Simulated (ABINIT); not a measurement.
# MgInH3 (Pm-3m): zone-centre phonons, part 2 of 4

Aim: the zone-centre modes of MgInH3 (Pm-3m).

ABINIT 10.8.3; DFT LDA, scalar-relativistic, plane waves, HGH norm-conserving pseudopotentials.

So far. Step 5 (Relaxing the cell and atoms): The volume changes by -0.1 % in this run and stands -14.1 % from the first cell. Step 6 (Ground state): The cell stands at -0.53 GPa: the relaxation ran with a smoothed and higher cutoff, and the difference is a stress of the finite basis. The relaxed cell has a = 3.857 Å (conventional setting).

The structure was built from a prototype and need not be the compound's stable phase.

## 7. Linear response at Γ

At q = 0 one unit cell holds all displacements. The response is solved for single atoms along the cell's directions, and symmetry skips those that follow from others. The crystal is treated as a metal, which screens a static field, so no field response is asked.

Contents of dfpt_gamma.abi:

```

# common to the responses
getwfk_filepath "gso_WFK"
kptopt 2
nqpt 1
qpt 0.0 0.0 0.0
asr 0
chneut 0

# displacements
rfphon 1
rfatpol 1 5
rfdir 1 1 1
tolvrs 1.0d-10
prtwf 0

# basis, mesh and filling
ecut 35.0
ixc 7
ngkpt 6 6 6
nshiftk 1
shiftk 0.0 0.0 0.0
istwfk *1
occopt 7
tsmear 0.01
nband 9
nstep 100
diemac 1000000.0
prtebands 0
prtgsr 0

# cell and atoms
acell 7.288174795 7.288174795 7.288174795
rprim 
    1.0 0.0 0.0
    0.0 1.0 0.0
    0.0 0.0 1.0
ntypat 3
znucl 49 12 1
natom 5
typat 1 2 3 3 3
xred 
    0.0 0.0 0.0
    0.5 0.5 0.5
    0.5 0.5 0.0
    0.5 0.0 0.5
    0.0 0.5 0.5
pp_dirpath "./pseudo"
pseudos "In.hgh, Mg.hgh, H.hgh"
```

Launch:

```bash
OMP_NUM_THREADS=1 mpirun -n 4 abinit dfpt_gamma.abi > dfpt_gamma.log
```

Numbers of over 12 decimals in the logs are rounded to 6 here.

dfpt_gamma.abo, the main output file:

```text
[banners, grids, parts of the stress and lines that vanish by symmetry left out]
- input  file    -> dfpt_gamma.abi
- output file    -> dfpt_gamma.abo
- root for input  files -> dfpt_gammai
- root for output files -> dfpt_gammao

 Symmetries : space group Pm -3 m (#221); Bravais cP (primitive cubic)
================================================================================
 Values of the parameters that define the memory need of the present run (RF).
     intxc =       0      iscf =       7    lmnmax =       6     lnmax =       6
     mgfft =      40  mpssoang =       3    mqgrid =    3001     natom =       5
  nloc_mem =       1    nspden =       1   nspinor =       1    nsppol =       1
      nsym =      48    n1xccc =       0    ntypat =       3    occopt =       7
   xclevel =       1
-    mband =           9        mffmem =           1         mkmem =          28
-   mkqmem =          28        mk1mem =          28           mpw =        3887
      nfft =       64000          nkpt =         112
- my_mband =           9
================================================================================
================================================================================

--------------------------------------------------------------------------------
------------- Echo of variables that govern the present computation ------------
--------------------------------------------------------------------------------
-
- outvars: echo of selected default values
-   iomode0 =  0 , fftalg0 =312 , wfoptalg0 =  0
-
- outvars: echo of global parameters not present in the input file
-  max_nthreads =    1
-
 -outvars: echo values of preprocessed input variables
 [... echo left out ...]
================================================================================

 chkinp: Checking input parameters for consistency.

[...]
== DATASET  1 ==================================================================
-   mpi_nproc: 4, omp_nthreads: 1 (-1 if OMP is not activated)

--- !DatasetInfo
iteration_state: {dtset: 1, }
dimensions: {natom: 5, nkpt: 112, mband: 9, nsppol: 1, nspinor: 1, nspden: 1, mpw: 3887, }
cutoff_energies: {ecut:  35.0, pawecutdg:  -1.0, }
electrons: {nelect:   8.00000000E+00, charge:   0.00000000E+00, occopt:   7.00000000E+00, tsmear:   1.00000000E-02, }
meta: {optdriver: 1, rfphon: 1, }
...

 mkfilename: getwfk from: gso_WFK

 Exchange-correlation functional for the present dataset will be:
  LDA: Perdew-Wang 92 LSD fit to Ceperley-Alder data - ixc=7
 Citation for XC functional:
  J.P.Perdew and Y.Wang, PRB 45, 13244 (1992)

 Real(R)+Recip(G) space primitive vectors, cartesian coordinates (Bohr,Bohr^-1):
 R(1)=  7.2881748  0.0000000  0.0000000  G(1)=  0.1372086  0.0000000  0.0000000
 R(2)=  0.0000000  7.2881748  0.0000000  G(2)=  0.0000000  0.1372086  0.0000000
 R(3)=  0.0000000  0.0000000  7.2881748  G(3)=  0.0000000  0.0000000  0.1372086
 Unit cell volume ucvol=  3.8712957E+02 bohr^3
 Angles (23,13,12)=  9.00000000E+01  9.00000000E+01  9.00000000E+01 degrees
 setup1 : take into account q-point for computing boxcut.

 getcut: wavevector=  0.0000  0.0000  0.0000  ngfft=  40  40  40
         ecut(hartree)=     35.000   => boxcut(ratio)=   2.06083

--- Pseudopotential description ------------------------------------------------
- pspini: atom type   1  psp file is ./pseudo/In.hgh

- pspini: atom type   2  psp file is ./pseudo/Mg.hgh

- pspini: atom type   3  psp file is ./pseudo/H.hgh

   8.08084700E+01                                ecore*ucvol(ha*bohr**3)
--------------------------------------------------------------------------------

 ==>  initialize data related to q vector <==

 The list of irreducible perturbations for this q vector is:
    1)    idir= 1    ipert=   1
    2)    idir= 1    ipert=   2
    3)    idir= 1    ipert=   3
    4)    idir= 3    ipert=   3

[...]
The perturbation idir=   2  ipert=   1 is
 symmetric of a previously calculated perturbation.
 So, its SCF calculation is not needed.

 The perturbation idir=   3  ipert=   1 is
 symmetric of a previously calculated perturbation.
 So, its SCF calculation is not needed.

 The perturbation idir=   2  ipert=   2 is
 symmetric of a previously calculated perturbation.
 So, its SCF calculation is not needed.

 The perturbation idir=   3  ipert=   2 is
 symmetric of a previously calculated perturbation.
 So, its SCF calculation is not needed.

[...]
The perturbation idir=   2  ipert=   5 is
 symmetric of a previously calculated perturbation.
 So, its SCF calculation is not needed.

 The perturbation idir=   3  ipert=   5 is
 symmetric of a previously calculated perturbation.
 So, its SCF calculation is not needed.

--------------------------------------------------------------------------------
 Perturbation wavevector (in red.coord.)   0.000000  0.000000  0.000000
 Perturbation : displacement of atom   1   along direction   1
 Found     8 symmetries that leave the perturbation invariant.

[...]
dfpt_looppert : total number of electrons, from k and k+q
  fully or partially occupied states are    8.000000E+00 and    8.000000E+00.
 Initialisation of the first-order wave-functions :
  ireadwf=   0

--- !BeginCycle
iteration_state: {dtset: 1, }
solver: {iscf: 7, nstep: 100, nline: 4, wfoptalg: 0, }
tolerances: {tolvrs: 1.00E-10, }
...

     iter   2DEtotal(Ha)        deltaE(Ha) residm    vres2
-ETOT  1   2.716062     -2.714E+01 1.445E-01 1.171E+04
 ETOT  2  0.201349     -2.515E+00 3.555E-03 3.008E+02
 ETOT  3  0.138029     -6.332E-02 3.782E-04 7.675E-01
 ETOT  4  0.137903     -1.259E-04 2.141E-06 9.886E-03
 ETOT  5  0.137901     -2.105E-06 6.341E-08 2.173E-05
[...]
At SCF step    8       vres2   =  1.33E-11 < tolvrs=  1.00E-10 =>converged.
[...]
Mean square residual over all n,k,spin=   78.848E-17; max=  19.646E-14

 Thirteen components of 2nd-order total energy (hartree) are
 1,2,3: 0th-order hamiltonian combined with 1st-order wavefunctions
     kin0=   2.86177474E+01 eigvalue=   4.10971273E-01  local=  -7.40590859E+00
 4,5,6: 1st-order hamiltonian combined with 1st and 0th-order wfs
 loc psp =  -1.80314240E+01  Hartree=   3.54617804E+00     xc=  -2.77652144E+00
 note that "loc psp" includes a xc core correction that could be resolved
 7,8,9: eventually, occupation + non-local contributions
    edocc=   2.60290109E+00     enl0=   4.71805548E+00   enl1=  -4.13954225E+01
 1-9 gives the relaxation energy (to be shifted if some occ is /=2.0)
   erelax=  -2.97134232E+01
 10,11,12 Non-relaxation  contributions : frozen-wavefunctions and Ewald
 fr.local=   1.89668467E+00 fr.nonlo=   1.93335713E+01  Ewald=   8.62106835E+00
 13,14 Frozen wf xc core corrections (1) and (2)
 frxc 1  =   0.00000000E+00  frxc 2 =   0.00000000E+00
 Resulting in :
 2DEtotal=    0.1379011196E+00 Ha. Also 2DEtotal=    0.375248062875E+01 eV
    (2DErelax=   -2.9713423199E+01 Ha. 2DEnonrelax=    2.9851324319E+01 Ha)
    (  non-var. 2DEtotal :    1.3790108848E-01 Ha)

[...]
Perturbation wavevector (in red.coord.)   0.000000  0.000000  0.000000
 Perturbation : displacement of atom   2   along direction   1
 Found     8 symmetries that leave the perturbation invariant.

[...]
dfpt_looppert : total number of electrons, from k and k+q
  fully or partially occupied states are    8.000000E+00 and    8.000000E+00.
 Initialisation of the first-order wave-functions :
  ireadwf=   0

--- !BeginCycle
iteration_state: {dtset: 1, }
solver: {iscf: 7, nstep: 100, nline: 4, wfoptalg: 0, }
tolerances: {tolvrs: 1.00E-10, }
...

     iter   2DEtotal(Ha)        deltaE(Ha) residm    vres2
-ETOT  1   4.168998     -7.851E+00 8.191E-02 6.381E+03
[...]
At SCF step    8       vres2   =  3.40E-11 < tolvrs=  1.00E-10 =>converged.
[...]
Mean square residual over all n,k,spin=   46.072E-17; max=  10.952E-14

 Thirteen components of 2nd-order total energy (hartree) are
 1,2,3: 0th-order hamiltonian combined with 1st-order wavefunctions
     kin0=   9.77127680E+00 eigvalue=   2.30760370E-01  local=  -5.90446949E+00
 4,5,6: 1st-order hamiltonian combined with 1st and 0th-order wfs
 loc psp =   9.78495790E-01  Hartree=   1.62708570E+00     xc=  -8.17540170E-01
 note that "loc psp" includes a xc core correction that could be resolved
 7,8,9: eventually, occupation + non-local contributions
    edocc=   4.69341482E-01     enl0=   3.89658884E+00   enl1=  -1.95245830E+01
 1-9 gives the relaxation energy (to be shifted if some occ is /=2.0)
   erelax=  -9.27304365E+00
 10,11,12 Non-relaxation  contributions : frozen-wavefunctions and Ewald
 fr.local=  -1.26141946E+01 fr.nonlo=   1.77375566E+01  Ewald=   6.89685468E+00
 13,14 Frozen wf xc core corrections (1) and (2)
 frxc 1  =   0.00000000E+00  frxc 2 =   0.00000000E+00
 Resulting in :
 2DEtotal=    0.2747173091E+01 Ha. Also 2DEtotal=    0.747543880589E+02 eV
    (2DErelax=   -9.2730436451E+00 Ha. 2DEnonrelax=    1.2020216736E+01 Ha)
    (  non-var. 2DEtotal :    2.7471731483E+00 Ha)

[...]
Perturbation wavevector (in red.coord.)   0.000000  0.000000  0.000000
 Perturbation : displacement of atom   3   along direction   1
 Found     4 symmetries that leave the perturbation invariant.

[...]
dfpt_looppert : total number of electrons, from k and k+q
  fully or partially occupied states are    8.000000E+00 and    8.000000E+00.
 Initialisation of the first-order wave-functions :
  ireadwf=   0

--- !BeginCycle
iteration_state: {dtset: 1, }
solver: {iscf: 7, nstep: 100, nline: 4, wfoptalg: 0, }
tolerances: {tolvrs: 1.00E-10, }
...

     iter   2DEtotal(Ha)        deltaE(Ha) residm    vres2
-ETOT  1   3.722787     -5.548E+01 5.495E-01 1.421E+04
[...]
At SCF step    9       vres2   =  2.93E-12 < tolvrs=  1.00E-10 =>converged.
[...]
Mean square residual over all n,k,spin=   10.177E-17; max=  42.288E-15

 Thirteen components of 2nd-order total energy (hartree) are
 1,2,3: 0th-order hamiltonian combined with 1st-order wavefunctions
     kin0=   6.44888441E+01 eigvalue=   6.21909520E-01  local=  -1.45495477E+01
 4,5,6: 1st-order hamiltonian combined with 1st and 0th-order wfs
 loc psp =  -1.17903776E+02  Hartree=   1.21338110E+01     xc=  -7.32504000E+00
 note that "loc psp" includes a xc core correction that could be resolved
 7,8,9: eventually, occupation + non-local contributions
    edocc=   3.35443930E+00     enl0=   2.27471530E-01   enl1=   0.00000000E+00
 1-9 gives the relaxation energy (to be shifted if some occ is /=2.0)
   erelax=  -5.89518878E+01
 10,11,12 Non-relaxation  contributions : frozen-wavefunctions and Ewald
 fr.local=   5.81134137E+01 fr.nonlo=   0.00000000E+00  Ewald=   1.08493857E+00
 13,14 Frozen wf xc core corrections (1) and (2)
 frxc 1  =   0.00000000E+00  frxc 2 =   0.00000000E+00
 Resulting in :
 2DEtotal=    0.2464645260E+00 Ha. Also 2DEtotal=    0.670664141174E+01 eV
    (2DErelax=   -5.8951887779E+01 Ha. 2DEnonrelax=    5.9198352305E+01 Ha)
    (  non-var. 2DEtotal :    2.4646449284E-01 Ha)

[...]
Perturbation wavevector (in red.coord.)   0.000000  0.000000  0.000000
 Perturbation : displacement of atom   3   along direction   3
 Found     8 symmetries that leave the perturbation invariant.

--------------------------------------------------------------------------------

--------------------------------------------------------------------------------

 dfpt_looppert : total number of electrons, from k and k+q
  fully or partially occupied states are    8.000000E+00 and    8.000000E+00.
 Initialisation of the first-order wave-functions :
  ireadwf=   0

--- !BeginCycle
iteration_state: {dtset: 1, }
solver: {iscf: 7, nstep: 100, nline: 4, wfoptalg: 0, }
tolerances: {tolvrs: 1.00E-10, }
...

     iter   2DEtotal(Ha)        deltaE(Ha) residm    vres2
-ETOT  1   8.553460     -5.641E+01 5.389E-01 2.006E+04
[...]
ETOT  8   3.221543     -4.235E-12 5.103E-13 4.188E-10
 ETOT  9   3.221543      5.564E-12 4.645E-15 4.649E-12

 At SCF step    9       vres2   =  4.65E-12 < tolvrs=  1.00E-10 =>converged.
[...]
Mean square residual over all n,k,spin=   38.707E-18; max=  46.454E-16

 Thirteen components of 2nd-order total energy (hartree) are
 1,2,3: 0th-order hamiltonian combined with 1st-order wavefunctions
     kin0=   6.32491910E+01 eigvalue=   5.15327211E-01  local=  -1.48761166E+01
 4,5,6: 1st-order hamiltonian combined with 1st and 0th-order wfs
 loc psp =  -1.23476114E+02  Hartree=   1.51149450E+01     xc=  -8.51987235E+00
 note that "loc psp" includes a xc core correction that could be resolved
 7,8,9: eventually, occupation + non-local contributions
    edocc=   5.93670588E+00     enl0=   3.17877077E-01   enl1=   0.00000000E+00
 1-9 gives the relaxation energy (to be shifted if some occ is /=2.0)
   erelax=  -6.17380572E+01
 10,11,12 Non-relaxation  contributions : frozen-wavefunctions and Ewald
 fr.local=   5.50599818E+01 fr.nonlo=   0.00000000E+00  Ewald=   9.89961855E+00
 13,14 Frozen wf xc core corrections (1) and (2)
 frxc 1  =   0.00000000E+00  frxc 2 =   0.00000000E+00
 Resulting in :
 2DEtotal=    0.3221543109E+01 Ha. Also 2DEtotal=    0.876626538491E+02 eV
    (2DErelax=   -6.1738057208E+01 Ha. 2DEnonrelax=    6.4959600317E+01 Ha)
    (  non-var. 2DEtotal :    3.2215430829E+00 Ha)

[...]
---- first-order wavefunction calculations are completed ----

 ==> Compute Derivative Database <==

 [... matrices left out ...]
  Phonon wavevector (reduced coordinates) :  0.00000  0.00000  0.00000
 Phonon energies in Hartree :
  -1.036278E-03 -1.036278E-03 -1.036278E-03 -5.171800E-06 -5.171800E-06
  -5.171799E-06  1.005292E-03  1.005292E-03  1.005292E-03  2.122999E-03
   2.122999E-03  2.122999E-03  5.898775E-03  5.898775E-03  5.898775E-03
 Phonon frequencies in cm-1    :
- -2.274368E+02 -2.274368E+02 -2.274368E+02 -1.135079E+00 -1.135079E+00
- -1.135079E+00  2.206361E+02  2.206361E+02  2.206361E+02  4.659443E+02
-  4.659443E+02  4.659443E+02  1.294631E+03  1.294631E+03  1.294631E+03

== END DATASET(S) ==============================================================
================================================================================

 -outvars: echo values of variables after computation
            acell      7.2881747950E+00  7.2881747950E+00  7.2881747950E+00 Bohr
           etotal      3.2215431091E+00
            fcart      0.0000000000E+00  0.0000000000E+00  0.0000000000E+00
           strten      0.0000000000E+00  0.0000000000E+00  0.0000000000E+00
================================================================================
```

Elapsed: 34 s, on 4 MPI ranks of Arm Neoverse V1, shared host; 2.3 min of CPU time.

This step gave:

* largest acoustic frequency at the zone centre before the sum rule: -1.14 cm⁻¹
* highest optical zone-centre mode (no LO-TO term): 1295 cm⁻¹
* lowest optical zone-centre mode: -227.4 cm⁻¹

The acoustic modes at Γ come out as far as 1.1 cm⁻¹ from zero, where they should vanish, a small numerical error. The lowest optical mode is imaginary, 227i cm⁻¹, an instability at this level and on this k mesh.

[end of part 2 of 4]

[Host names and launcher messages were left out of these logs when they were recorded.]

[Logs are printed without paths, hosts, clocks, repeated set-up lines and the standing remarks that a program may print on its own settings, such as how far it seeks lower states.]

[Hosts, paths, dates, database ids (printed as entryN), source tags and the programs' standing remarks are cut or masked in the printed files.]
